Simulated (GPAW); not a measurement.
# Be K-edge XANES of Be (Im-3m)

Aim: the near-edge shape at the Be K edge of Be (Im-3m), and what the core hole does to it.

Main program and level: GPAW 26.7.0; X-ray absorption from dipole matrix elements to empty bands, plane-wave PAW LDA.

Most raw output is cut from this account.

This is not the structure that Be takes at ambient pressure and room temperature (hexagonal, No. 194); it is a model or a phase of other conditions.

## (1) Set-up

Symmetry: Im-3m, No. 229, cubic system. Conventional cell: a = 2.506 Å, b = 2.506 Å, c = 2.506 Å, α = 90.00°, β = 90.00°, γ = 90.00°. Nearest to Be lie 8 Be at 2.17 Å.

Coordinates:

```cif
data_structure
_symmetry_space_group_name_H-M 'Im-3m'
_symmetry_Int_Tables_number 229
_cell_length_a 2.5062
_cell_length_b 2.5062
_cell_length_c 2.5062
_cell_angle_alpha 90.000
_cell_angle_beta 90.000
_cell_angle_gamma 90.000
_cell_volume 15.74
loop_
_atom_site_label
_atom_site_type_symbol
_atom_site_symmetry_multiplicity
_atom_site_Wyckoff_symbol
_atom_site_fract_x
_atom_site_fract_y
_atom_site_fract_z
_atom_site_occupancy
Be1 Be 2 a 0.00000 0.00000 0.00000 1
```

## (2) Ground state of the crystal

A plain self-consistent run shows whether there is a gap, which decides the set-up of the core-hole run.

File scf.py:

```python
import numpy as np
from ase import Atoms
from ase.parallel import parprint, paropen
from gpaw import GPAW, PW, FermiDirac, Mixer, MixerDif, setup_paths
from gpaw.test import gen
setup_paths.insert(0, '.')
gen('Be', name='nch1s', xcname='LDA', corehole=(1, 0, 0), write_xml=True)
from gpaw.mpi import world
world.barrier()

atoms = Atoms('Be',
    cell=[[-1.25312095, 1.25312095, 1.25312095],
     [1.25312095, -1.25312095, 1.25312095],
     [1.25312095, 1.25312095, -1.25312095]],
    scaled_positions=[[0, 0, 0]],
    pbc=True)
atoms.calc = calc = GPAW(legacy_gpaw=True, mode=PW(430), xc='LDA', setups={0: 'nch1s'},
    kpts={'size': (14, 14, 14), 'gamma': True}, occupations=FermiDirac(0.05),
    charge=0, mixer=Mixer(0.1, 5, 50), maxiter=150,
    convergence={'density': 0.0001}, txt='scf.txt')
energy = atoms.get_potential_energy() + calc.get_reference_energy()
ef = calc.get_fermi_level()
out = dict(energy=energy, fermi=ef, forces=atoms.get_forces().tolist())
parprint(f'all-electron energy {energy:.4f} eV, Fermi level {ef:.4f} eV')
ev = np.array([[calc.get_eigenvalues(k, s) for k in range(len(calc.get_ibz_k_points()))] for s in range(calc.get_number_of_spins())])
out['homo'], out['lumo'], out['counts'] = ev[ev < ef].max(), ev[ev > ef].min(), sorted(set((ev < ef).sum((0, 2)).tolist()))
out['filled'] = (ev[:, 0] < ef).sum(1).tolist()
import json
with paropen('out.json', 'w') as f:
    json.dump(out, f)
```

Command:

```sh
$ OMP_NUM_THREADS=1 mpirun -n 4 gpaw python scf.py
```

Wall time 3.1 s (4 MPI ranks of Arm Neoverse V1, shared host); peak memory 0.15 GiB; 12 s of CPU time.

The mesh shows no gap, so the system is treated as a metal and the core electron is put at the Fermi level (neutral cell).

## (3) Spectrum without a core hole, Be atom 1

This cheap baseline ignores the attraction of the hole: it shows the absorber's empty states as they are in the ground state. The data set with a hole of occupation 0 only carries the core orbital.

The absorber has 8 Be at 2.17 Å and 6 Be at 2.51 Å (cube and octahedron, as in bcc, site symmetry m-3m).

File xas.py:

```python
import numpy as np
from ase import Atoms
from ase.parallel import parprint, paropen
from gpaw import GPAW, PW, FermiDirac, Mixer, MixerDif, setup_paths
from gpaw.test import gen
setup_paths.insert(0, '.')
gen('Be', name='nch1s', xcname='LDA', corehole=(1, 0, 0), write_xml=True)
from gpaw.mpi import world
world.barrier()

atoms = Atoms('Be',
    cell=[[-1.25312095, 1.25312095, 1.25312095],
     [1.25312095, -1.25312095, 1.25312095],
     [1.25312095, 1.25312095, -1.25312095]],
    scaled_positions=[[0, 0, 0]],
    pbc=True)
atoms.calc = calc = GPAW(legacy_gpaw=True, mode=PW(430), xc='LDA', setups={0: 'nch1s'},
    kpts={'size': (19, 19, 19), 'gamma': True}, occupations=FermiDirac(0.1),
    charge=0, mixer=Mixer(0.1, 5, 50), maxiter=150,
    convergence={'density': 0.0001}, txt='scf.txt')
energy = atoms.get_potential_energy() + calc.get_reference_energy()
ef = calc.get_fermi_level()
out = dict(energy=energy, fermi=ef, forces=atoms.get_forces().tolist())
parprint(f'all-electron energy {energy:.4f} eV, Fermi level {ef:.4f} eV')
ev = np.array([[calc.get_eigenvalues(k, s) for k in range(len(calc.get_ibz_k_points()))] for s in range(calc.get_number_of_spins())])
out['homo'], out['lumo'], out['counts'] = ev[ev < ef].max(), ev[ev > ef].min(), sorted(set((ev < ef).sum((0, 2)).tolist()))
out['filled'] = (ev[:, 0] < ef).sum(1).tolist()

from ase.units import Ha
from gpaw.xas import dipole_matrix_elements
nb = int(calc.get_number_of_electrons() / 2) + 8
top = nb
nscf = calc.fixed_density(kpts={'size': (17, 17, 17), 'gamma': True},
    convergence={'eigenstates': 1.0}, txt='nscf.txt')
nscf.diagonalize_full_hamiltonian(nbands=nb)
cell = atoms.cell.array
ops = [cell.T @ U.T @ np.linalg.inv(cell.T) for U in nscf.wfs.kd.symmetry.op_scc]
E = np.arange(-25, 34, 0.1)
fwhm = np.interp(E, [4, 25], [0.9, 3.5])
Y, X, zero, highest = 0, 0, 1e9, 1e9
for spin in range(nscf.get_number_of_spins()):
    wfs = nscf.wfs
    A = dipole_matrix_elements(wfs.setups[0])
    eps = np.zeros((wfs.kd.nibzkpts, nb))
    d = np.zeros((3, A.shape[1], wfs.kd.nibzkpts, nb), complex)
    for kpt in wfs.kpt_u:
        if kpt.s == spin and 0 in kpt.P_ani:
            eps[kpt.k] = kpt.eps_n * Ha
            d[:, :, kpt.k] = (kpt.weight * wfs.nspins / 2) ** 0.5 * np.inner(A, kpt.P_ani[0])
    world.sum(eps)
    world.sum(d)
    T = np.einsum('amkn,bmkn->abkn', d, d.conj()).real
    T = sum(np.einsum('ai,ijkn,bj->abkn', R, T, R) for R in ops) / len(ops)
    empty = eps > ef
    zero, highest = min(zero, eps[empty].min()), min(highest, eps[:, top - 1].min())
    lines = [(eps, T, empty)] if spin == 0 else lines + [(eps, T, empty)]
for eps, T, empty in lines:
    f = np.einsum('aakn->akn', T).reshape(3, -1)
    x = eps.ravel() - zero
    w = np.interp(x, E, fwhm) / 2.35482
    g = np.exp(-0.5 * ((E[:, None] - x) / w) ** 2) / (w * (2 * np.pi) ** 0.5)
    Y = Y + (f * empty.ravel()) @ g.T
    X = X + (f * ~empty.ravel()) @ g.T
out.update(E=E.round(2).tolist(), xas=Y.tolist(), xes=X.tolist(), zero=zero, valid=highest - zero, nk=len(eps), nb=nb)
for i in range(0, len(E), 10):
    parprint(f'{E[i]:7.2f}', *(f'{v:10.3e}' for v in Y[:, i]))
import json
with paropen('out.json', 'w') as f:
    json.dump(out, f)
```

Command:

```sh
$ OMP_NUM_THREADS=1 mpirun -n 4 gpaw python xas.py
```

It took 5.4 s on 4 MPI ranks; peak memory 0.17 GiB.

The Be K spectrum, Be atom 1, no core hole (energy from the lowest empty level; intensity scaled to a mean of 1 over the first 20 eV):

```csv
E (eV),intensity
-2.0,0.00
-1.5,0.00
-1.0,0.00
-0.5,0.07
0.0,0.32
0.5,0.50
1.0,0.61
1.5,0.70
2.0,0.55
2.5,0.58
3.0,0.62
3.5,0.63
4.0,0.63
4.5,0.78
5.0,0.88
5.5,0.79
6.0,0.87
6.5,0.91
7.0,0.86
7.5,0.88
8.0,0.90
8.5,0.90
9.0,0.93
9.5,1.00
10.0,1.09
10.5,1.21
11.0,1.30
11.5,1.36
12.0,1.36
12.5,1.33
13.0,1.31
13.5,1.34
14.0,1.42
14.5,1.56
15.0,1.71
15.5,1.79
16.0,1.77
16.5,1.62
17.0,1.38
17.5,1.11
18.0,0.85
18.5,0.64
19.0,0.48
19.5,0.37
20.0,0.30
20.5,0.27
21.0,0.26
21.5,0.26
22.0,0.28
22.5,0.30
23.0,0.33
23.5,0.37
24.0,0.42
24.5,0.48
25.0,0.54
25.5,0.59
26.0,0.62
26.5,0.64
27.0,0.65
27.5,0.64
28.0,0.62
28.5,0.60
29.0,0.59
29.5,0.57
30.0,0.55
```

Main maxima below 24 eV (height): 1.4 eV (0.71), 4.9 eV (0.88), 6.4 eV (0.92), 11.7 eV (1.36) and 15.6 eV (1.80). A K edge sees empty p states on the absorber.

The same matrix elements for filled bands give the Be K emission of Be atom 1 (ground-state approximation; energy from the lowest empty level, largest value 1):

```csv
E (eV),emission
-24.00,0.00
-23.25,0.00
-22.50,0.00
-21.75,0.00
-21.00,0.00
-20.25,0.00
-19.50,0.00
-18.75,0.00
-18.00,0.00
-17.25,0.00
-16.50,0.00
-15.75,0.00
-15.00,0.00
-14.25,0.00
-13.50,0.00
-12.75,0.00
-12.00,0.01
-11.25,0.04
-10.50,0.09
-9.75,0.15
-9.00,0.23
-8.25,0.32
-7.50,0.40
-6.75,0.55
-6.00,0.70
-5.25,0.99
-4.50,0.98
-3.75,0.82
-3.00,0.72
-2.25,0.45
-1.50,0.39
-0.75,0.23
0.00,0.18
0.75,0.01
1.50,0.00
2.25,0.00
3.00,0.00
```

Emission maxima: -5.2 eV (1.00).

## (4) Reference energy of the supercell

The photon energy needs a difference of total energies, so the cell and mesh of the coming hole run are first run without a hole.

Changes to scf.py since step 2:

```diff
@@ -10,10 +10,36 @@
 
-atoms = Atoms('Be',
-    cell=[[-1.25312095, 1.25312095, 1.25312095],
-     [1.25312095, -1.25312095, 1.25312095],
-     [1.25312095, 1.25312095, -1.25312095]],
-    scaled_positions=[[0, 0, 0]],
+atoms = Atoms('Be27',
+    cell=[[-3.75936285, 3.75936285, 3.75936285],
+     [3.75936285, -3.75936285, 3.75936285],
+     [3.75936285, 3.75936285, -3.75936285]],
+    scaled_positions=[[0, 0, 0],
+     [0, 0, 0.33333333],
+     [0, 0.33333333, 0],
+     [0.33333333, 0, 0],
+     [0, 0, 0.66666667],
+     [0, 0.33333333, 0.33333333],
+     [0, 0.66666667, 0],
+     [0.33333333, 0, 0.33333333],
+     [0.33333333, 0.33333333, 0],
+     [0.66666667, 0, 0],
+     [0, 0.33333333, 0.66666667],
+     [0, 0.66666667, 0.33333333],
+     [0.33333333, 0, 0.66666667],
+     [0.33333333, 0.33333333, 0.33333333],
+     [0.33333333, 0.66666667, 0],
+     [0.66666667, 0, 0.33333333],
+     [0.66666667, 0.33333333, 0],
+     [0, 0.66666667, 0.66666667],
+     [0.33333333, 0.33333333, 0.66666667],
+     [0.33333333, 0.66666667, 0.33333333],
+     [0.66666667, 0, 0.66666667],
+     [0.66666667, 0.33333333, 0.33333333],
+     [0.66666667, 0.66666667, 0],
+     [0.33333333, 0.66666667, 0.66666667],
+     [0.66666667, 0.33333333, 0.66666667],
+     [0.66666667, 0.66666667, 0.33333333],
+     [0.66666667, 0.66666667, 0.66666667]],
     pbc=True)
 atoms.calc = calc = GPAW(legacy_gpaw=True, mode=PW(430), xc='LDA', setups={0: 'nch1s'},
-    kpts={'size': (14, 14, 14), 'gamma': True}, occupations=FermiDirac(0.05),
+    kpts={'size': (5, 5, 5), 'gamma': True}, occupations=FermiDirac(0.1),
     charge=0, mixer=Mixer(0.1, 5, 50), maxiter=150,
```

Command:

```sh
$ OMP_NUM_THREADS=1 mpirun -n 4 gpaw python scf.py
```

It took 11 s on 4 MPI ranks; peak memory 0.26 GiB.

Reference energy: -10726.441 eV with the cores included.

## (5) Spectrum with XCH, Be atom 1

The holes are 6.5 Å apart. In GPAW the data set carries the hole's charge, so charge=0 means a charged cell and charge=-1 a neutral one. The excited electron is kept in the cell, where it fills the lowest empty states and screens the hole. After the field has converged, empty bands are computed with the density fixed and the dipole matrix elements are summed.

Changes to xas.py since step 3:

```diff
@@ -6,3 +6,3 @@
 setup_paths.insert(0, '.')
-gen('Be', name='nch1s', xcname='LDA', corehole=(1, 0, 0), write_xml=True)
+gen('Be', name='fch1s', xcname='LDA', corehole=(1, 0, 1), write_xml=True)
 from gpaw.mpi import world
@@ -10,11 +10,37 @@
 
-atoms = Atoms('Be',
-    cell=[[-1.25312095, 1.25312095, 1.25312095],
-     [1.25312095, -1.25312095, 1.25312095],
-     [1.25312095, 1.25312095, -1.25312095]],
-    scaled_positions=[[0, 0, 0]],
+atoms = Atoms('Be27',
+    cell=[[-3.75936285, 3.75936285, 3.75936285],
+     [3.75936285, -3.75936285, 3.75936285],
+     [3.75936285, 3.75936285, -3.75936285]],
+    scaled_positions=[[0, 0, 0],
+     [0, 0, 0.33333333],
+     [0, 0.33333333, 0],
+     [0.33333333, 0, 0],
+     [0, 0, 0.66666667],
+     [0, 0.33333333, 0.33333333],
+     [0, 0.66666667, 0],
+     [0.33333333, 0, 0.33333333],
+     [0.33333333, 0.33333333, 0],
+     [0.66666667, 0, 0],
+     [0, 0.33333333, 0.66666667],
+     [0, 0.66666667, 0.33333333],
+     [0.33333333, 0, 0.66666667],
+     [0.33333333, 0.33333333, 0.33333333],
+     [0.33333333, 0.66666667, 0],
+     [0.66666667, 0, 0.33333333],
+     [0.66666667, 0.33333333, 0],
+     [0, 0.66666667, 0.66666667],
+     [0.33333333, 0.33333333, 0.66666667],
+     [0.33333333, 0.66666667, 0.33333333],
+     [0.66666667, 0, 0.66666667],
+     [0.66666667, 0.33333333, 0.33333333],
+     [0.66666667, 0.66666667, 0],
+     [0.33333333, 0.66666667, 0.66666667],
+     [0.66666667, 0.33333333, 0.66666667],
+     [0.66666667, 0.66666667, 0.33333333],
+     [0.66666667, 0.66666667, 0.66666667]],
     pbc=True)
-atoms.calc = calc = GPAW(legacy_gpaw=True, mode=PW(430), xc='LDA', setups={0: 'nch1s'},
-    kpts={'size': (19, 19, 19), 'gamma': True}, occupations=FermiDirac(0.1),
-    charge=0, mixer=Mixer(0.1, 5, 50), maxiter=150,
+atoms.calc = calc = GPAW(legacy_gpaw=True, mode=PW(430), xc='LDA', setups={0: 'fch1s'},
+    kpts={'size': (5, 5, 5), 'gamma': True}, occupations=FermiDirac(0.1),
+    charge=-1, mixer=Mixer(0.1, 5, 50), maxiter=150,
     convergence={'density': 0.0001}, txt='scf.txt')
@@ -30,10 +56,9 @@
 from gpaw.xas import dipole_matrix_elements
-nb = int(calc.get_number_of_electrons() / 2) + 8
-top = nb
-nscf = calc.fixed_density(kpts={'size': (17, 17, 17), 'gamma': True},
-    convergence={'eigenstates': 1.0}, txt='nscf.txt')
-nscf.diagonalize_full_hamiltonian(nbands=nb)
+nb = int(calc.get_number_of_electrons() / 2) + 129
+top, nb = nb, nb + 8 + nb // 12
+nscf = calc.fixed_density(kpts={'size': (6, 6, 6), 'gamma': True}, nbands=nb,
+    convergence={'bands': top, 'eigenstates': 1e-5}, maxiter=60, txt='nscf.txt')
 cell = atoms.cell.array
 ops = [cell.T @ U.T @ np.linalg.inv(cell.T) for U in nscf.wfs.kd.symmetry.op_scc]
-E = np.arange(-25, 34, 0.1)
+E = np.arange(-6, 34, 0.1)
 fwhm = np.interp(E, [4, 25], [0.9, 3.5])
```

Command:

```sh
$ OMP_NUM_THREADS=1 mpirun -n 4 gpaw python xas.py
```

The job ended after 2.3 min (4 MPI ranks; peak memory 0.38 GiB).

The Be K spectrum, Be atom 1, excited-electron core hole (neutral cell) (energy from the lowest empty level; intensity scaled to a mean of 1 over the first 20 eV):

```csv
E (eV),intensity
-2.00,0.00
-1.25,0.00
-0.50,0.16
0.25,1.07
1.00,1.16
1.75,0.89
2.50,0.76
3.25,1.13
4.00,1.46
4.75,1.59
5.50,1.29
6.25,1.10
7.00,1.07
7.75,1.15
8.50,1.19
9.25,1.24
10.00,1.47
10.75,1.63
11.50,1.41
12.25,1.07
13.00,0.91
13.75,0.94
14.50,1.02
15.25,0.96
16.00,0.76
16.75,0.54
17.50,0.36
18.25,0.26
19.00,0.20
19.75,0.17
20.50,0.18
21.25,0.21
22.00,0.26
22.75,0.32
23.50,0.39
24.25,0.48
25.00,0.55
25.75,0.59
```

Main maxima below 24 eV (height): 0.6 eV (1.29), 4.6 eV (1.62), 10.7 eV (1.63) and 14.6 eV (1.02). 

The total-energy difference is 115.12 eV. One term is added: -4.44 eV, since the hole is spin-paired here and a spin-polarised one costs that much less in the free atom (computed apart). The photon energy is then 110.68 eV. The tabulated edge of the element is 111.5 eV. The functional leaves an error in such absolute values: in the free atom LDA prices this hole 1.6 eV below PBE (computed apart), and PBE is itself good to a few eV.

## (6) Spectrum with FCH, Be atom 1

The holes are 6.5 Å apart. In GPAW the data set carries the hole's charge, so charge=0 means a charged cell and charge=-1 a neutral one. The excited electron is left out and a uniform background balances the charge. After the field has converged, empty bands are computed with the density fixed and the dipole matrix elements are summed.

Changed against the first core-hole run: core hole to FCH.

Changes to xas.py since step 5:

```diff
@@ -44,3 +44,3 @@
     kpts={'size': (5, 5, 5), 'gamma': True}, occupations=FermiDirac(0.1),
-    charge=-1, mixer=Mixer(0.1, 5, 50), maxiter=150,
+    charge=0, mixer=Mixer(0.1, 5, 50), maxiter=150,
     convergence={'density': 0.0001}, txt='scf.txt')
```

Wall time 2.4 min (4 MPI ranks); peak memory 0.38 GiB.

```csv
E (eV),first run,this run
-2.0,0.00,0.00
-1.0,0.01,0.00
0.0,0.73,0.54
1.0,1.16,1.27
2.0,0.84,0.88
3.0,0.97,0.84
4.0,1.46,1.37
5.0,1.51,1.57
6.0,1.15,1.19
7.0,1.07,1.05
8.0,1.17,1.15
9.0,1.20,1.18
10.0,1.47,1.39
11.0,1.59,1.61
12.0,1.17,1.25
13.0,0.91,0.92
14.0,0.97,0.93
15.0,1.00,0.99
16.0,0.76,0.81
17.0,0.47,0.51
18.0,0.29,0.31
19.0,0.20,0.21
20.0,0.17,0.17
21.0,0.20,0.19
22.0,0.26,0.24
23.0,0.34,0.32
24.0,0.45,0.42
25.0,0.55,0.53
26.0,0.60,0.59
```

The scaled spectrum changes by 6 % r.m.s. The highest intensity below 16 eV goes from 10.7 eV (1.63) to 10.9 eV (1.61).

The photon energy of the zero moves by -0.10 eV.

## (7) Spectrum with HCH, Be atom 1

The holes are 6.5 Å apart. The data set carries half a charge, which charge=0 leaves uncompensated but for the background. Half a hole is Slater's transition state, a compromise that weakens the attraction. After the field has converged, empty bands are computed with the density fixed and the dipole matrix elements are summed.

Changed against the first core-hole run: core hole from full to half.

Changes to xas.py since step 6:

```diff
@@ -6,3 +6,3 @@
 setup_paths.insert(0, '.')
-gen('Be', name='fch1s', xcname='LDA', corehole=(1, 0, 1), write_xml=True)
+gen('Be', name='hch1s', xcname='LDA', corehole=(1, 0, 0.5), write_xml=True)
 from gpaw.mpi import world
@@ -42,3 +42,3 @@
     pbc=True)
-atoms.calc = calc = GPAW(legacy_gpaw=True, mode=PW(430), xc='LDA', setups={0: 'fch1s'},
+atoms.calc = calc = GPAW(legacy_gpaw=True, mode=PW(430), xc='LDA', setups={0: 'hch1s'},
     kpts={'size': (5, 5, 5), 'gamma': True}, occupations=FermiDirac(0.1),
```

Elapsed: 2.7 min, on 4 MPI ranks; peak memory 0.38 GiB.

```csv
E (eV),first run,this run
-2.0,0.00,0.00
-1.0,0.01,0.00
0.0,0.73,0.33
1.0,1.16,0.90
2.0,0.84,0.78
3.0,0.97,0.63
4.0,1.46,0.89
5.0,1.51,1.16
6.0,1.15,1.13
7.0,1.07,1.03
8.0,1.17,1.02
9.0,1.20,1.12
10.0,1.47,1.24
11.0,1.59,1.50
12.0,1.17,1.50
13.0,0.91,1.28
14.0,0.97,1.23
15.0,1.00,1.33
16.0,0.76,1.21
17.0,0.47,0.83
18.0,0.29,0.49
19.0,0.20,0.30
20.0,0.17,0.21
21.0,0.20,0.20
22.0,0.26,0.24
23.0,0.34,0.30
24.0,0.45,0.39
25.0,0.55,0.50
26.0,0.60,0.58
```

Against the first run the r.m.s. difference is 27 %. The highest intensity below 16 eV goes from 10.7 eV (1.63) to 11.5 eV (1.55).

## (8) Reference energy of the supercell

The cell and mesh change for the next run, so it gets a reference energy of its own.

File scf.py:

```python
import numpy as np
from ase import Atoms
from ase.parallel import parprint, paropen
from gpaw import GPAW, PW, FermiDirac, Mixer, MixerDif, setup_paths
from gpaw.test import gen
setup_paths.insert(0, '.')
gen('Be', name='nch1s', xcname='LDA', corehole=(1, 0, 0), write_xml=True)
from gpaw.mpi import world
world.barrier()

atoms = Atoms('Be3',
    cell=[[0, 2.5062419, 0],
     [2.5062419, 0, 0],
     [-1.25312095, -1.25312095, -3.75936285]],
    scaled_positions=[[0, 0, 0],
     [0.66666667, 0.66666667, 0.33333333],
     [0.33333333, 0.33333333, 0.66666667]],
    pbc=True)
atoms.calc = calc = GPAW(legacy_gpaw=True, mode=PW(430), xc='LDA', setups={0: 'nch1s'},
    kpts={'size': (10, 10, 10), 'gamma': True}, occupations=FermiDirac(0.1),
    charge=0, mixer=Mixer(0.1, 5, 50), maxiter=150,
    convergence={'density': 0.0001}, txt='scf.txt')
energy = atoms.get_potential_energy() + calc.get_reference_energy()
ef = calc.get_fermi_level()
out = dict(energy=energy, fermi=ef, forces=atoms.get_forces().tolist())
parprint(f'all-electron energy {energy:.4f} eV, Fermi level {ef:.4f} eV')
ev = np.array([[calc.get_eigenvalues(k, s) for k in range(len(calc.get_ibz_k_points()))] for s in range(calc.get_number_of_spins())])
out['homo'], out['lumo'], out['counts'] = ev[ev < ef].max(), ev[ev > ef].min(), sorted(set((ev < ef).sum((0, 2)).tolist()))
out['filled'] = (ev[:, 0] < ef).sum(1).tolist()
import json
with paropen('out.json', 'w') as f:
    json.dump(out, f)
```

Command:

```sh
$ OMP_NUM_THREADS=1 mpirun -n 4 gpaw python scf.py
```

Elapsed: 4.9 s, on 4 MPI ranks; peak memory 0.16 GiB; 19 s of CPU time.

(Continued in part 2 of 2.)

[Logs are printed without paths, hosts, clocks, repeated set-up lines and the standing remarks that a program may print on its own settings, such as how far it seeks lower states.]

[Hosts, paths, dates, database ids (printed as entryN), source tags and the programs' standing remarks are cut or masked in the printed files.]

[Lists of maxima count a maximum above −3 eV only where it reaches 4 % of the highest in the window and stands out from its surroundings by 2 % of it (1.5 % where it reaches 55 %); shoulders and weaker maxima are passed over, and of the rest the first, up to two pre-edge ones and the few strongest are named.]
